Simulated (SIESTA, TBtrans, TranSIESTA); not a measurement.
# Transport through 5 layers of graphene between Ni(111) leads, 3.2 Å off each face, part 2 of 2

How much does the conductance of 5 layers of graphene between Ni(111) leads, 3.2 Å off each face change when one lead's moments are turned? The current runs along the third cell vector; the first and last atoms are layers of the leads.

SIESTA 5.4.2, TranSIESTA 5.4.2 and TBtrans 5.4.2; PBE, numerical atomic orbitals (DZP), PseudoDojo norm-conserving files converted to PSML; Green functions with half-infinite leads (the session's first sound run).

So far, conductance (G₀): step 4 (T(E) at 0 V, case parallel) 0.00271.

## (6) The junction at zero bias, case antiparallel

This step: PBE, numerical atomic orbitals (DZP), PseudoDojo norm-conserving files converted to PSML; open system by non-equilibrium Green functions (TranSIESTA 5.4.2).

System of this step: 5 layers of graphene between Ni(111) leads, 3.2 Å off each face, antiparallel. The cell holds 29 atoms: 19 Ni and 10 C. Cell: a = 2.489 Å, b = 2.489 Å, c = 56.301 Å, α = 90.0°, β = 90.0°, γ = 60.0°. Regions: left electrode layer, 6 atoms (6 Ni); scattering region, 17 atoms (7 Ni and 10 C); right electrode layer, 6 atoms (6 Ni). The structure's axis is c.

Changed here: antiparallel.

Input file DEV.fdf:

```
SystemLabel DEV
NumberOfAtoms 29
NumberOfSpecies 2
%block ChemicalSpeciesLabel
  1 28 Ni
  2 6 C
%endblock ChemicalSpeciesLabel
LatticeConstant 1.0 Ang
%block LatticeVectors
  2.489016 0.000000 0.000000
  1.244508 2.155551 0.000000
  0.000000 0.000000 56.300913
%endblock LatticeVectors
AtomicCoordinatesFormat Ang
%block AtomicCoordinatesAndAtomicSpecies
  0.000000 0.000000 1.016136 1
  1.244508 0.718517 3.048409 1
  2.489016 1.437034 5.080682 1
  0.000000 0.000000 7.112955 1
  1.244508 0.718517 9.145228 1
  2.489016 1.437034 11.177501 1
  0.000000 0.000000 13.209774 1
  1.244508 0.718517 15.242047 1
  2.489016 1.437034 17.274320 1
  2.489016 1.437034 20.474320 2
  0.000000 0.000000 20.474320 2
  1.244508 0.718517 23.804320 2
  2.489016 1.437034 23.804320 2
  2.489016 1.437034 27.134320 2
  0.000000 0.000000 27.134320 2
  1.244508 0.718517 30.464320 2
  2.489016 1.437034 30.464320 2
  2.489016 1.437034 33.794320 2
  0.000000 0.000000 33.794320 2
  2.489016 1.437034 36.994320 1
  0.000000 0.000000 39.026593 1
  1.244508 0.718517 41.058866 1
  2.489016 1.437034 43.091139 1
  0.000000 0.000000 45.123412 1
  1.244508 0.718517 47.155685 1
  2.489016 1.437034 49.187958 1
  0.000000 0.000000 51.220231 1
  1.244508 0.718517 53.252504 1
  2.489016 1.437034 55.284777 1
%endblock AtomicCoordinatesAndAtomicSpecies
%block DM.InitSpin
  1 0.70
  2 0.70
  3 0.70
  4 0.70
  5 0.70
  6 0.70
  7 0.70
  8 0.70
  9 0.70
  20 -0.70
  21 -0.70
  22 -0.70
  23 -0.70
  24 -0.70
  25 -0.70
  26 -0.70
  27 -0.70
  28 -0.70
  29 -0.70
%endblock DM.InitSpin
XC.Functional GGA
XC.Authors PBE
PAO.BasisSize DZP
PAO.EnergyShift 0.01 Ry
PAO.SplitNorm 0.15
Mesh.Cutoff 300 Ry
ElectronicTemperature 300 K
Spin polarized
MaxSCFIterations 200
SCF.MustConverge true
SCF.DM.Tolerance 0.002
SCF.H.Tolerance 0.03 eV
TS.SCF.DM.Tolerance 0.0001
TS.SCF.H.Tolerance 2.205e-04 Ry
SCF.Mixer.Method Pulay
SCF.Mixer.Weight 0.05
SCF.Mixer.History 10
WriteMullikenPop 1
%block kgrid.MonkhorstPack
  10 0 0 0.0
  0 10 0 0.0
  0 0 2 0.0
%endblock kgrid.MonkhorstPack
%block TS.Elecs
  Left
  Right
%endblock TS.Elecs
%block TS.Elec.Left
  HS ELEC.TSHS
  DM-init bulk
  chemical-potential Left
  semi-inf-direction -A3
  electrode-position 1
  bulk true
  Eta 0.0001 eV
  Out-of-core false
  tbt.Out-of-core false
%endblock TS.Elec.Left
%block TS.Elec.Right
  HS ELECR.TSHS
  DM-init bulk
  chemical-potential Right
  semi-inf-direction +A3
  electrode-position end -1
  bulk true
  Eta 0.0001 eV
  Out-of-core false
  tbt.Out-of-core false
%endblock TS.Elec.Right
%block TS.ChemPots
  Left
  Right
%endblock TS.ChemPots
%block TS.ChemPot.Left
  mu V/2
  contour.eq
    begin
      C-Left
      T-Left
    end
%endblock TS.ChemPot.Left
%block TS.Contour.C-Left
  part circle
  from -130.0 eV + V/2 to -10 kT + V/2
  points 40
  method g-legendre
%endblock TS.Contour.C-Left
%block TS.Contour.T-Left
  part tail
  from prev to inf
  points 10
  method g-fermi
%endblock TS.Contour.T-Left
%block TS.ChemPot.Right
  mu -V/2
  contour.eq
    begin
      C-Right
      T-Right
    end
%endblock TS.ChemPot.Right
%block TS.Contour.C-Right
  part circle
  from -130.0 eV - V/2 to -10 kT - V/2
  points 40
  method g-legendre
%endblock TS.Contour.C-Right
%block TS.Contour.T-Right
  part tail
  from prev to inf
  points 10
  method g-fermi
%endblock TS.Contour.T-Right
TS.Elecs.Neglect.Principal true
TS.Contours.Eq.Pole 2.5 eV
%block TS.Contours.nEq
  neq
%endblock TS.Contours.nEq
%block TS.Contour.nEq.neq
  part line
  from -|V|/2 - 5 kT to |V|/2 + 5 kT
  delta 0.02 eV
  method mid-rule
%endblock TS.Contour.nEq.neq
Diag.ParallelOverK true
SaveElectrostaticPotential true
DM.UseSaveDM true
SolutionMethod transiesta
TS.Voltage 0 eV
TS.SCF.dQ.Converge false
TS.Contours.nEq.Eta 0.005 eV
```

Run with:

```console
$ OMP_NUM_THREADS=1 mpirun -n 8 siesta DEV.fdf > antiparallel.scf0.out
```

Elapsed: 59 min, on 8 MPI ranks of Arm Neoverse V2, shared host; peak memory 1.9 GiB.

This step gave:

```
orbitals                         : 491
excess charge of the open region : -0.0029 e
```

Mulliken moment by element, in μB:

| element | atoms | mean | spread (r.m.s.) | least | largest |
| --- | --- | --- | --- | --- | --- |
| Ni | 19 | -0.036 | 0.702 | -0.732 | 0.732 |
| C | 10 | 0.000 | 0.002 | -0.004 | 0.004 |

The atoms farthest from the mean of their element:

| atom | x, y, z (Å) | Mulliken moment (μB) |
| --- | --- | --- |
| Ni8 | 1.24, 0.72, 15.24 | 0.732 |
| Ni9 | 2.49, 1.44, 17.27 | 0.724 |
| Ni7 | 0.00, 0.00, 13.21 | 0.700 |
| Ni6 | 2.49, 1.44, 11.18 | 0.697 |
| Ni4 | 0.00, 0.00, 7.11 | 0.696 |
| Ni3 | 2.49, 1.44, 5.08 | 0.696 |
| Ni2 | 1.24, 0.72, 3.05 | 0.696 |
| Ni1 | 0.00, 0.00, 1.02 | 0.696 |

The open region is not held to a fixed charge; it ends 0.0029 electron under neutrality, which is small.

## (7) T(E) at 0 V, case antiparallel

This step: PBE, numerical atomic orbitals (DZP), PseudoDojo norm-conserving files converted to PSML; open system by non-equilibrium Green functions (TBtrans 5.4.2).

Input file TBT.fdf:

```
TS.Voltage 0 eV
%block TBT.k
  20 0 0 0.0
  0 20 0 0.0
  0 0 1 0.0
%endblock TBT.k
%block TBT.Contour.line
  from -1.02 eV to 1.02 eV
  delta 0.04 eV
  method mid-rule
%endblock TBT.Contour.line
TBT.T.Bulk true
TBT.DOS.Gf true
TBT.T.Eig 0
TBT.Elecs.Eta 0.0001 eV
%include DEV.fdf
```

Run with:

```console
$ OMP_NUM_THREADS=1 mpirun -n 8 tbtrans TBT.fdf > antiparallel.tbt0.out
```

Elapsed: 5.9 min, on 8 MPI ranks; peak memory 0.52 GiB.

This step gave:

```yaml
transmission_of_spin_up: 7.12e-8
transmission_of_spin_down: 5.47e-8
conductance: 5.71e-8 G₀
conductance_per_area: 82396885 S/m²
```

Each spin. Transmission against energy, zero at the Fermi level:

| energy (eV) | up | down |
| --- | --- | --- |
| -1.000 | 1.4e-6 | 2.3e-6 |
| -0.920 | 0.00244 | 0.00446 |
| -0.800 | 0.00257 | 0.00462 |
| -0.720 | 2.9e-7 | 3.9e-7 |
| -0.600 | 1.0e-7 | 1.0e-7 |
| -0.520 | 6.1e-8 | 5.9e-8 |
| -0.440 | 6.7e-8 | 6.6e-8 |
| -0.320 | 1.0e-7 | 1.1e-7 |
| -0.240 | 6.0e-8 | 6.3e-8 |
| -0.160 | 5.4e-8 | 5.5e-8 |
| -0.040 | 6.7e-8 | 5.0e-8 |
| 0.000 | 7.1e-8 | 5.5e-8 |
| 0.040 | 5.6e-8 | 4.9e-8 |
| 0.160 | 4.0e-8 | 3.9e-8 |
| 0.240 | 5.8e-8 | 1.1e-7 |
| 0.320 | 5.3e-8 | 4.5e-8 |
| 0.440 | 5.3e-8 | 4.9e-8 |
| 0.520 | 6.2e-8 | 5.7e-8 |
| 0.600 | 6.9e-8 | 6.9e-8 |
| 0.720 | 6.3e-8 | 1.1e-7 |
| 0.800 | 6.7e-8 | 2.5e-7 |
| 0.920 | 5.4e-7 | 2.0e-6 |
| 1.000 | 5.4e-6 | 1.3e-5 |

The conductance is 5.7e-8 G0, 2.1e-5 times that of the case parallel. Per area that is a resistance of 12136 Ω µm².

## (8) Magnetoresistance

This step: magnetoresistance from the two alignments (SIESTA post-processed).

The two alignments give the magnetoresistance, (G parallel − G antiparallel) / G antiparallel.

Numbers from this step:

- conductance, parallel: 0.002706 G₀
- conductance, antiparallel: 5.71e-8 G₀
- magnetoresistance: 4742927 %

## (9) Outcome

| Quantity | Value |
| --- | --- |
| conductance, parallel | 0.00271 G₀ |
| conductance, antiparallel | 5.7e-8 G₀ |
| magnetoresistance | 4.7e6 % |

**Reading.** Turning one lead's moments takes the conductance from 0.00271 to 5.7e-8 G0, a magnetoresistance of (0.002706 − 5.71e-8) / 5.71e-8 = 4.7e6 %. In the case parallel the junction passes 0.22 % of what the lead's channels allow. A band edge or a sharp feature lies within a few thermal energies of the Fermi level, so the conductance differs from T(E_F), and it and the thermopower move with small shifts of the levels. Its spin polarisation (up − down)/(up + down) at the Fermi level is -100 %, and it runs from -100 to -99 % within 0.08 eV. The geometry stands as built, unrelaxed. In the case parallel T(E), summed over spins, doesn't run one way near the Fermi level; it lies from 1.0e-5 to 0.014 within 0.08 eV. The transverse mesh and the energy step were not refined, so the conductance is not shown to be converged. TranSIESTA warns that the electrodes have fewer than the 20 k-points along the current that it recommends. The spacings between layers are typed values. Moments are collinear throughout. Of the session's 8 records, 1 is not shown: repeated electrode runs and relaxations, cycles of the same form as earlier ones, some side tests of settings, or summaries that rest on unsound runs.

[Logs are printed without paths, hosts, clocks, repeated set-up lines and the standing remarks that a program may print on its own settings, such as how far it seeks lower states.]

[Hosts, paths, dates, database ids (printed as entryN), source tags and the programs' standing remarks are cut or masked in the printed files.]
